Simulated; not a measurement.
# Lattice dynamics of KCl (model cell, started as NiAs type), part 3 of 3

Wanted: phonon frequencies of KCl (model cell, started as NiAs type) and what follows from them.

DFT LDA, scalar-relativistic, plane waves, PAW; PAW set soft_1.

So far. Step 3 (Relaxing to small forces for the phonons): The forces vanish by symmetry and the pressure is 0.004 GPa, within the tolerances set. The cell now holds 28.08 Å³/atom. Step 4 (Modes at Γ): Before it was imposed, the acoustic sum rule was missed by 4.1e-5 eV/Å² and the charge sum rule by 1.5e-5 e. Small misses are needed for a sound result but don't prove that mesh and cutoff are converged. The lowest optical mode is real, 102 cm⁻¹. The relaxed cell has a = 4.189, c = 7.391 Å (conventional setting).

The structure was built from a prototype and need not be the compound's stable phase.

## Step 5: Response at finite wavevector

Stability and thermal properties need the whole zone. Linear response on a 3×3×2 q mesh gives force constants as far as a supercell of that size would, and the tensors from the zone-centre run are typed in so that the long-range dipole term is interpolated apart.

input.yaml reads:

```yaml
crystal:
  lattice:
    - [4.1886849741, 0.0, 0.0]
    - [-2.094342487, 3.6275075961, 0.0]
    - [0.0, 0.0, 7.3909153336]
  atoms:
    - { symbol: K, position: [0.0, 0.0, 0.0] }
    - { symbol: K, position: [0.0, 0.0, 0.5] }
    - { symbol: Cl, position: [0.3333333333, 0.6666666667, 0.25] }
    - { symbol: Cl, position: [0.6666666667, 0.3333333333, 0.75] }
kpoints:
  mp_grid: { grid: [6, 6, 4] }
hamiltonian:
  xc: lda
  pseudopotentials: { kind: paw, paw: { folder: soft_1 }, xc_functional: pbe }
scf:
  occupations: { method: fixed }
output:
  eigenvalues: true
phonons:
  method: dfpt
  qmesh: [3, 3, 2]
  temperatures: { t_max: 1000, t_step: 50 }
  qpath:
    path:
      - [[0.0, 0.0, 0.0], [0.5, 0.0, 0.0], [0.33333333, 0.33333333, 0.0], [0.0, 0.0, 0.0], [0.0, 0.0, 0.5], [0.5, 0.0, 0.5], [0.33333333, 0.33333333, 0.5], [0.0, 0.0, 0.5]]
      - [[0.5, 0.0, 0.5], [0.5, 0.0, 0.0]]
      - [[0.33333333, 0.33333333, 0.5], [0.33333333, 0.33333333, 0.0]]
    npoints: 10
  non_analytic_term:
    high_frequency_dielectric_tensor: [[2.4969, 0.0, 0.0], [0.0, 2.4969, 0.0], [0.0, 0.0, 2.5354]]
    born_effective_charges:
      - { species: K, tensor: [[1.0931, 0.0, 0.0], [0.0, 1.0931, 0.0], [0.0, 0.0, 1.1539]] }
      - { species: K, tensor: [[1.0931, 0.0, 0.0], [0.0, 1.0931, 0.0], [0.0, 0.0, 1.1539]] }
      - { species: Cl, tensor: [[-1.0931, 0.0, 0.0], [0.0, -1.0931, 0.0], [0.0, 0.0, -1.1539]] }
      - { species: Cl, tensor: [[-1.0931, 0.0, 0.0], [0.0, -1.0931, 0.0], [0.0, 0.0, -1.1539]] }
    source: "zone-centre run at this cell"
```

On the command line:

```sh
$ dft run input.yaml --threads 4 --pin off --max-ram 10240MiB --backend cpu --events-out ev --progress --plain --runs-dir out
```

Numbers of over 12 decimals in the logs are rounded to 6 here.

The log of the run:

```text
Warning: phonons: the dynamical matrix that this run interpolates holds no multipole term above the dipole-dipole one, and a site of this crystal is no centre of inversion, so its interpolated transverse optical and acoustic branches and sound speeds can stay off near Gamma, and the density of states and the thermodynamics with them. What a run solves at a wave vector of phonons.qpoints, Gamma apart, where the deck admits one, is free of this, and under fd what a larger phonons.supercell samples
[...]
Crystal: 4 atoms, lattice volume = 112.301 Å³
Basis set: ecut = 420 eV, 2167 PW (Γ), exchange–correlation on 60×60×100 points (8 copies of the dense FFT grid, shifted against one another)
Bands: 20, of which v1, the nominal top of the filled ones, is band 16 counted from 1 (15 counted from 0)
Symmetry: 24 space group operations
k-points: 21 of 144
[...]
SCF iter   1: F=—  HF=-5090.274678 eV  |F-HF|=—  |Δ(HF+E_count)|=         —  Δρ=4.90e-2  dr2=4.35e0  ethr=3.10e-3  ⟨swp⟩=4.5  Hψ=1908  notcnv=0  defer=31
[...]
SCF iter   9: F=-5088.472330 eV  HF=-5088.472330 eV  |F-HF|=6.37e-12  |Δ(HF+E_count)|=  3.15e-10  Δρ=8.23e-8  dr2=9.30e-12  ethr=1.00e-12  ⟨swp⟩=10.2  Hψ=3239  notcnv=0
SCF 1 converged in 9 iterations: F = -5088.472330 eV  dr2 = 9.30e-12
[...]
NSCF: frozen V_eff on 21 k-points
[...]
DFPT response loops at q = (0, 0, 0) (fractional): preconditioner auto → Resta (q_TF=auto, 2.213 Å⁻¹)  ε∞=3.5 (no band partly filled); β = 1.00, the filter's whole step (`scf.mixing.beta` (0.50) is not read by the response loops at its default; to damp them type it under 1.00, their step now; it binds the ground state too); Broyden in place of MSR1
[...]
SCF converged after 9 iterations
Free energy (F): -5088.472330 eV
[...]
Internal energy: -5088.472330 eV  (E = F + TS)
E sigma→0 (E₀):  -5088.472330 eV
Fermi energy:    1.408099 eV
[...]
--- Band table (eV; the first three rows and the last of 21) ---
  k-point 0: bands = [... 12 lower, 1.0425, 1.2366, 1.4081, 1.4081, 6.4383, 8.3713, 8.8554, 9.8116]
  k-point 1: bands = [... 12 lower, 1.0928, 1.0928, 1.3510, 1.3510, 6.8417, 8.5940, 8.5981, 9.7816]
  k-point 2: bands = [... 12 lower, 1.2185, 1.2185, 1.2185, 1.2185, 7.7690, 7.7690, 9.1409, 9.1409]
  k-point 20: bands = [... 12 lower, 0.7140, 0.7140, 0.8405, 0.8405, 9.2626, 9.2626, 9.6407, 9.6407]
--- Phonons (Γ-DFPT): 4 representative perturbations + reference (Σ response iterations 12) ---
  ASR residual: 3.765e-5 → 0.000e0 eV/Å²; symmetrization residual: 1.535e-6 eV/Å²
  ASR residual per site (eV/Å²): 1.41e-5 1.41e-5 3.76e-5 3.76e-5
[...]
--- Phonons (arbitrary-q DFPT): 6 irreducible q on the 3×3×2 mesh ---
  q = [0.0000, 0.0000, 0.0000] (star 1, of the zone-centre solve; hermiticity 9.35e-7, symmetrization 6.47e-11): -0.00 0.00 0.00 101.57 101.57 119.45 119.45 155.42 155.42 163.37 167.07 179.94
  q = [0.0000, 0.0000, -0.5000] (star 1, 4 solved perturbations in 131 linear systems a pass and spin channel, the states on 47 of 144 k-point pairs; hermiticity 2.53e-7, symmetrization 1.60e-9): 59.83 59.83 59.83 59.83 96.70 96.70 144.23 144.23 144.23 144.23 215.79 215.79
[...]
sum rule: each row above includes the acoustic sum rule's correction from the zone centre's row sums; it moved no ω² by more than (0.54 cm⁻¹)²
  mesh force constants: q→R imaginary residual 0.00e0; ASR residual 3.765e-5 → 0.000e0 eV/Å²; symmetrization residual 1.646e-15 eV/Å²
  interpolated dispersion: 94 rows × 12 modes
  density of states and harmonic sums: on the 18×18×10 q-mesh, interpolated from the force constants of a 3×3×2 supercell (with the dipole–dipole term of supplied tensors)
  largest difference from the sums on the solved wave vectors: F 4.47e-2 eV, S 5.90e-5 and C_V 1.43e-5 eV/K
  zero-point energy: 0.093577 eV/cell   skipped modes (ω ≤ 0): 3   left out of the sums: 7.72e-5 of the cell's modes: C_V's classical limit lies that fraction below 3 k_B per atom; for a crystal, a wire or a layer, F and S can be off by more, and a phonons.interpolated_qmesh denser along its periods is the remedy for the sampling
```

The job ended after 99 s (4 threads of Arm Neoverse V1, shared host; peak memory 0.75 GiB).

This step gave:

```
sum-rule residual before enforcement                    : 3.76e-5 eV/Å²
lowest frequency on the path                            : 0 cm⁻¹
highest frequency on the path or at a solved wavevector : 229.5 cm⁻¹
mean frequency                                          : 125.8 cm⁻¹
Debye temperature (second moment)                       : 246 K
logarithmic mean frequency                              : 117.7 cm⁻¹
lowest mode on the q mesh (acoustic modes at Γ apart)   : 42.4 cm⁻¹
zero-point energy per atom                              : 23.39 meV
heat capacity at 300 K                                  : 24.13 J/(mol atoms K)
vibrational entropy at 300 K                            : 39.63 J/(mol atoms K)
```

Frequencies (cm⁻¹) solved at each irreducible wavevector; negative means imaginary. Frequencies by wavevector, by row:

| q in reciprocal lattice units | star | mode 1 | mode 2 | mode 3 | mode 4 | mode 10 | mode 11 | mode 12 |
| --- | --- | --- | --- | --- | --- | --- | --- | --- |
| 0 0 0 | 1 | 0 | 0 | 0 | 101.6 | 163.4 | 167.1 | 179.9 |
| 0 0 -0.5 | 1 | 59.8 | 59.8 | 59.8 | 59.8 | 144.2 | 215.8 | 215.8 |
| 0 0.3333 0 | 6 | 42.4 | 71.1 | 106.2 | 106.5 | 164 | 174.2 | 190.4 |
| 0 0.3333 -0.5 | 6 | 70.5 | 70.5 | 74.9 | 74.9 | 155.6 | 171.8 | 171.8 |
| 0.3333 0.3333 0 | 2 | 84.8 | 91.8 | 91.8 | 111.5 | 158.1 | 158.1 | 175.8 |
| 0.3333 0.3333 -0.5 | 2 | 85.9 | 85.9 | 102.7 | 102.7 | 160.1 | 165.7 | 165.7 |

Interpolated from a 3×3×2 q mesh, with the LO-TO term (at Γ the limit along the path; where Γ stands inside the path, tables give the limit on arrival). Phonon branches along the path, in cm⁻¹:

| point | branch 1 | branch 2 | branch 3 | branch 4 | branch 9 | branch 10 | branch 11 | branch 12 |
| --- | --- | --- | --- | --- | --- | --- | --- | --- |
| Γ | 0 | 0 | 0 | 102 | 163 | 167 | 180 | 216 |
| halfway | 34 | 58 | 85 | 105 | 158 | 162 | 174 | 201 |
| M | 50 | 76 | 98 | 109 | 159 | 160 | 168 | 178 |
| halfway | 76 | 82 | 91 | 101 | 157 | 160 | 164 | 177 |
| K | 85 | 92 | 92 | 112 | 155 | 158 | 158 | 176 |
| halfway | 52 | 66 | 90 | 103 | 159 | 160 | 174 | 195 |
| Γ | 0 | 0 | 0 | 102 | 163 | 167 | 180 | 216 |
| halfway | 31 | 31 | 50 | 86 | 153 | 153 | 198 | 226 |
| A | 60 | 60 | 60 | 60 | 144 | 144 | 216 | 216 |
| halfway | 64 | 64 | 66 | 66 | 162 | 162 | 179 | 179 |
| L | 75 | 75 | 99 | 99 | 162 | 162 | 166 | 166 |
| halfway | 78 | 78 | 108 | 108 | 161 | 161 | 165 | 165 |
| H | 86 | 86 | 103 | 103 | 160 | 160 | 166 | 166 |
| halfway | 60 | 60 | 79 | 79 | 164 | 164 | 171 | 171 |
| A | 60 | 60 | 60 | 60 | 144 | 144 | 216 | 216 |
| jump to L | 75 | 75 | 99 | 99 | 162 | 162 | 166 | 166 |
| halfway | 58 | 85 | 95 | 100 | 156 | 161 | 168 | 173 |
| M | 50 | 76 | 98 | 109 | 159 | 160 | 168 | 178 |
| jump to H | 86 | 86 | 103 | 103 | 160 | 160 | 166 | 166 |
| halfway | 89 | 89 | 91 | 110 | 150 | 163 | 163 | 171 |
| K | 85 | 92 | 92 | 112 | 155 | 158 | 158 | 176 |

The phonon density of states has structure finer than the step of the table below, so its rows give means over 10 cm⁻¹, whole bins alone (the curve runs from 1 to 229 cm⁻¹). Peaks (cm⁻¹: height): 105.0: 0.0973, 113.0: 0.0970, 127.0: 0.102, 147.0: 0.130, 157.0: 0.194, 163.0: 0.213, 173.0: 0.120.

Tetrahedra on a 18×18×10 mesh, mean over bins of 2 cm-1. Interpolated from a 3×3×2 q mesh. Table of phonon density of states by wavenumber; means over each step:

```csv
wavenumber (cm⁻¹),phonon density of states (1/cm⁻¹/cell)
10,7.8e-4
20,0.00351
30,0.00813
40,0.0154
50,0.0294
60,0.0436
70,0.0589
80,0.0810
90,0.0772
100,0.0844
110,0.0646
120,0.0661
130,0.0843
140,0.0882
150,0.117
160,0.179
170,0.111
180,0.0444
190,0.0188
200,0.0131
210,0.00823
220,0.00248
```

The partial phonon density of states has structure finer than the step of the table below, so its rows give means over 10 cm⁻¹, whole bins alone (the curve runs from -10 to 245 cm⁻¹). Peaks (cm⁻¹: height): Cl 81.5: 0.041, 128.1: 0.0697, 156.9: 0.0998; K 104.0: 0.0563, 139.3: 0.0541, 163.4: 0.0851, 174.6: 0.0633.

Phonopy on the run's constants, 15x15x7 mesh, Gaussian sigma 2.0 cm-1. Interpolated from a 3×3×2 q mesh. Table of partial phonon density of states by wavenumber; means over each step; values in 1/cm⁻¹/cell:

| wavenumber (cm⁻¹) | Cl | K |
| --- | --- | --- |
| 0 | 9.4e-5 | 1.0e-4 |
| 10 | 2.8e-4 | 3.1e-4 |
| 20 | 0.00194 | 0.00215 |
| 30 | 0.00377 | 0.00420 |
| 40 | 0.00772 | 0.00865 |
| 50 | 0.0140 | 0.0159 |
| 60 | 0.0195 | 0.0222 |
| 70 | 0.0272 | 0.0321 |
| 80 | 0.0370 | 0.0444 |
| 90 | 0.0348 | 0.0415 |
| 100 | 0.0309 | 0.0492 |
| 110 | 0.0222 | 0.0475 |
| 120 | 0.0394 | 0.0268 |
| 130 | 0.0562 | 0.0252 |
| 140 | 0.0471 | 0.0474 |
| 150 | 0.0719 | 0.0459 |
| 160 | 0.0940 | 0.0752 |
| 170 | 0.0530 | 0.0621 |
| 180 | 0.0186 | 0.0275 |
| 190 | 0.00873 | 0.00979 |
| 200 | 0.00640 | 0.00649 |
| 210 | 0.00432 | 0.00414 |
| 220 | 0.00135 | 0.00128 |
| 230 | 1.1e-4 | 9.7e-5 |
| 240 | 0 | 0 |

Harmonic thermodynamic functions per atom, from the density of states. Interpolated from a 3×3×2 q mesh. Thermodynamic functions, by row:

```csv
T (K),F_vib (meV/atom),S (J/mol-atom/K),C_V (J/mol-atom/K)
0,23.39,0,0
50,22.62,4.976,10.02
100,17.36,15.19,18.89
200,-6.7,30.02,23.17
300,-43.09,39.63,24.13
400,-87.96,46.63,24.48
500,-139.2,52.11,24.64
600,-195.6,56.61,24.73
700,-256.3,60.43,24.79
800,-320.7,63.74,24.82
900,-388.3,66.66,24.85
1000,-458.8,69.28,24.87
```

Harmonic mean-square displacement, third of the trace. Interpolated from a 3×3×2 q mesh. Mean square displacements, by row:

```csv
T (K),K1 U_eq (Å²),K2 U_eq (Å²),Cl3 U_eq (Å²),Cl4 U_eq (Å²)
0,0.00412,0.00412,0.00433,0.00433
100,0.00817,0.00817,0.00832,0.00832
300,0.02191,0.02191,0.02212,0.02212
600,0.04331,0.04331,0.04367,0.04367
```

Symmetry leaves 6 wavevectors to solve. The lowest mode among them, the acoustic zeros apart, lies at q = (0, 0.333, 0) and is real, 42.4 cm⁻¹.

## Step 6: Another isotope, element Cl, natural mass 35.45 amu

An isotope changes the mass and not the force constants, so no new electronic calculation is needed; the shifts show which modes move this element.

The same force constants with the mass of Cl changed from 35.450 to 36.966 u (phonopy, no LO-TO term). Both lists are sorted by frequency; levels can cross, so a row need not hold one and the same mode. Modes under 3 cm⁻¹ are left out. Isotope shifts, by row, the first 40 of 45 rows:

```csv
q,rank,natural mass (cm⁻¹),changed mass (cm⁻¹)
0 0 0,4,101.6,101.6
0 0 0,5,101.6,101.6
0 0 0,6,119.5,117
0 0 0,7,119.5,117
0 0 0,8,155.4,153.7
0 0 0,9,155.4,153.7
0 0 0,10,163.4,160
0 0 0,11,167.1,165.3
0 0 0,12,179.9,179.9
0 0 -0.5,1,59.83,59.29
0 0 -0.5,2,59.83,59.29
0 0 -0.5,3,59.83,59.29
0 0 -0.5,4,59.83,59.29
0 0 -0.5,5,96.7,95.63
0 0 -0.5,6,96.7,95.63
0 0 -0.5,7,144.2,142.5
0 0 -0.5,8,144.2,142.5
0 0 -0.5,9,144.2,142.5
0 0 -0.5,10,144.2,142.5
0 0 -0.5,11,215.8,213.7
0 0 -0.5,12,215.8,213.7
0 0.3333 0,1,42.4,41.98
0 0.3333 0,2,71.1,70.46
0 0.3333 0,3,106.2,105.1
0 0.3333 0,4,106.5,105.5
0 0.3333 0,5,106.9,106.9
0 0.3333 0,6,115.9,114.5
0 0.3333 0,7,121.5,119
0 0.3333 0,8,148.1,146
0 0.3333 0,9,158.2,156.5
0 0.3333 0,10,164,162
0 0.3333 0,11,174.2,173
0 0.3333 0,12,190.4,188.6
0 0.3333 -0.5,1,70.52,69.87
0 0.3333 -0.5,2,70.52,69.87
0 0.3333 -0.5,3,74.88,74.06
0 0.3333 -0.5,4,74.88,74.06
0 0.3333 -0.5,5,136.3,135
0 0.3333 -0.5,6,136.3,135
0 0.3333 -0.5,7,146.8,145.1
```

A mode of this element alone would shift by -2.07 %. The highest zone-centre frequency without the field goes from 179.9 to 179.9 cm⁻¹ (+0.0 %). The product of the frequency ratios over all optical modes at Γ is 0.909; the product rule, (m/m′)^(3k/2) (M′/M)^(3/2) with k = 2 such atoms and M the mass of the cell, gives 0.909.

## Step 7: Another isotope, element K, natural mass 39.0983 amu

The same for K, from 39.10 to 40.96 u.

The same force constants with the mass of K changed from 39.098 to 40.962 u (phonopy, no LO-TO term). Both lists are sorted by frequency; levels can cross, so a row need not hold one and the same mode. Modes under 3 cm⁻¹ are left out. Isotope shifts, by row, the first 40 of 45 rows:

```
            q  rank  natural mass (cm⁻¹)  changed mass (cm⁻¹)
        0 0 0     4                101.6                99.23
        0 0 0     5                101.6                99.23
        0 0 0     6                119.5                119.5
        0 0 0     7                119.5                119.5
        0 0 0     8                155.4                153.7
        0 0 0     9                155.4                153.7
        0 0 0    10                163.4                163.4
        0 0 0    11                167.1                165.3
        0 0 0    12                179.9                175.8
     0 0 -0.5     1                59.83                59.02
     0 0 -0.5     2                59.83                59.02
     0 0 -0.5     3                59.83                59.02
     0 0 -0.5     4                59.83                59.02
     0 0 -0.5     5                 96.7                95.61
     0 0 -0.5     6                 96.7                95.61
     0 0 -0.5     7                144.2                142.8
     0 0 -0.5     8                144.2                142.8
     0 0 -0.5     9                144.2                142.8
     0 0 -0.5    10                144.2                142.8
     0 0 -0.5    11                215.8                213.2
     0 0 -0.5    12                215.8                213.2
   0 0.3333 0     1                 42.4                41.87
   0 0.3333 0     2                 71.1                70.13
   0 0.3333 0     3                106.2                104.4
   0 0.3333 0     4                106.5                104.4
   0 0.3333 0     5                106.9                105.5
   0 0.3333 0     6                115.9                114.7
   0 0.3333 0     7                121.5                121.5
   0 0.3333 0     8                148.1                  147
   0 0.3333 0     9                158.2                156.5
   0 0.3333 0    10                  164                162.6
   0 0.3333 0    11                174.2                171.5
   0 0.3333 0    12                190.4                188.2
0 0.3333 -0.5     1                70.52                69.57
0 0.3333 -0.5     2                70.52                69.57
0 0.3333 -0.5     3                74.88                74.03
0 0.3333 -0.5     4                74.88                74.03
0 0.3333 -0.5     5                136.3                134.4
0 0.3333 -0.5     6                136.3                134.4
0 0.3333 -0.5     7                146.8                145.3
```

A mode of this element alone would shift by -2.30 %. The highest zone-centre frequency without the field goes from 179.9 to 175.8 cm⁻¹ (-2.3 %). The product of the frequency ratios over all optical modes at Γ is 0.902; the product rule, (m/m′)^(3k/2) (M′/M)^(3/2) with k = 2 such atoms and M the mass of the cell, gives 0.902.

## Step 8: Outcome

| Property | Result |
| --- | --- |
| space group after relaxation (within 0.01 Å) | P6_3/mmc |
| volume per atom | 28.1 Å³ |
| gap on the k-mesh | 5.03 eV |
| highest optical mode at the zone centre (no LO-TO term) | 180 cm⁻¹ |
| top of the zone-centre spectrum with the field | 229 cm⁻¹ |
| lowest optical zone-centre mode | 102 cm⁻¹ |
| mean high-frequency dielectric constant | 2.51 |
| mean static dielectric constant | 4.81 |
| largest Born charge (third of the trace) | 1.11 e |
| lowest mode on the q mesh (acoustic modes at Γ apart) | 42.4 cm⁻¹ |
| highest frequency on the path or at a solved wavevector | 230 cm⁻¹ |
| zero-point energy per atom | 23.4 meV |
| heat capacity at 300 K | 24.1 J/(mol atoms K) |
| vibrational entropy at 300 K | 39.6 J/(mol atoms K) |
| Debye temperature (second moment) | 246 K |
| imaginary modes on the 3×3×2 q mesh | none |

**Reading.** The structure is a minimum as far as tested: no mode is imaginary at the 6 irreducible wavevectors of the 3×3×2 mesh, and the softest away from the acoustic zeros lies at 42 cm⁻¹. Without the field, the optical modes at Γ span 102 to 180 cm⁻¹. The highest mode in this list at Γ, 179.9 cm⁻¹, is mostly motion of K (100 % of the kinetic energy). With the macroscopic field of the longitudinal modes the top of the zone-centre spectrum lies at 229 cm⁻¹, against 180 cm⁻¹ without it. Lattice motion raises the mean dielectric constant from 2.510 to 4.814. The strongest infrared line is at 155 cm⁻¹. Averaged over orientations, the strongest Raman line at 532 nm and 300 K is at 119 cm⁻¹. The program warns that the interpolation holds no quadrupole term, so branches close to Γ can be off in this crystal. The PAW files were made for PBE and serve the other functionals too. The starting cell was built on a prototype and not taken from a measurement, so the phase need not exist. These are harmonic frequencies at zero temperature: anharmonic shifts, linewidths and thermal expansion are left out.

[Logs are printed without paths, hosts, clocks, repeated set-up lines and the standing remarks that a program may print on its own settings, such as how far it seeks lower states.]

[Hosts, paths, dates, database ids (printed as entryN), source tags and the programs' standing remarks are cut or masked in the printed files.]
